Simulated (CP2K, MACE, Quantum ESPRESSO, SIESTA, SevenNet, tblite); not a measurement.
# Counterpoise by hand: graphene/1T-TiSe2 heterobilayer (65 atoms), CP2K double zeta, PBE+D3(BJ)

The cell holds 65 atoms (38 C, 9 Ti and 18 Se). Recipe: 19 cells of graphene (a = 2.46 Å, strained -0.48 %) and 9 cells of 1T-TiSe2 (a = 3.54 Å, +0.48 %) on one hexagonal cell, twist 36.59 deg; facing planes 3.36 Å apart; 12 Å of vacuum; displaced by a Gaussian of 0.01 Å.

Calculated with CP2K 2026.2: PBE+D3(BJ); DZVP-MOLOPT-SR, GTH-PBE potentials, 800 Ry; k-points Γ. All runs use one cell and frozen positions; the face is 98.62 Å².

| run | free energy (eV) |
| --- | --- |
| whole cell | -24803.505 |
| lower part alone | -5894.581 |
| upper part alone | -18906.933 |
| lower part, with the upper part's basis functions | -5894.712 |
| upper part, with the lower part's basis functions | -18906.966 |

**Question.** Find the interaction energy per area with and without counterpoise, and the basis set superposition error of each part.

**Working.**

Uncorrected: -24803.505 − (-5894.581) − (-18906.933) = -1.991 eV, or -20.2 meV/Å².

The added functions change the lower part by -5894.712 − (-5894.581) = -0.131 eV and the upper part by -18906.966 − (-18906.933) = -0.033 eV, both downwards, as a larger basis should.

Counterpoise: -24803.505 − (-5894.712) − (-18906.966) = -1.827 eV, or -18.5 meV/Å².

A plane-wave run of the same three cells (Quantum ESPRESSO, PBE+D3(BJ); plane waves, SSSP efficiency, 60/480 Ry; k-points Γ), whose basis doesn't follow the atoms, gives -1.804 eV, or -18.3 meV/Å². The uncorrected value lies 1.9 meV/Å² from it and the corrected one 0.2, on the same side.

Limits: the two programs also differ in potentials, and the geometry isn't a DFT minimum.

Wall times in the study that this comes from, which may hold more runs than are used here, on shared hosts:

| program | run | level | formula | atoms | k-mesh | basis | hardware | runs | wall time |
| --- | --- | --- | --- | --- | --- | --- | --- | --- | --- |
| Quantum ESPRESSO's pw.x | SCF | PBE+D3(BJ) | Ti9C38Se18; C; TiSe2 | 27 to 65 | 1×1×1 | – | 4 MPI ranks of Intel Xeon Platinum 8488C (Sapphire Rapids) | 3 | 2 to 11 min each |

[Hosts, paths, dates, database ids (printed as entryN), source tags and the programs' standing remarks are cut or masked in the printed files.]

[This study's Quantum ESPRESSO runs used version 7.5.]
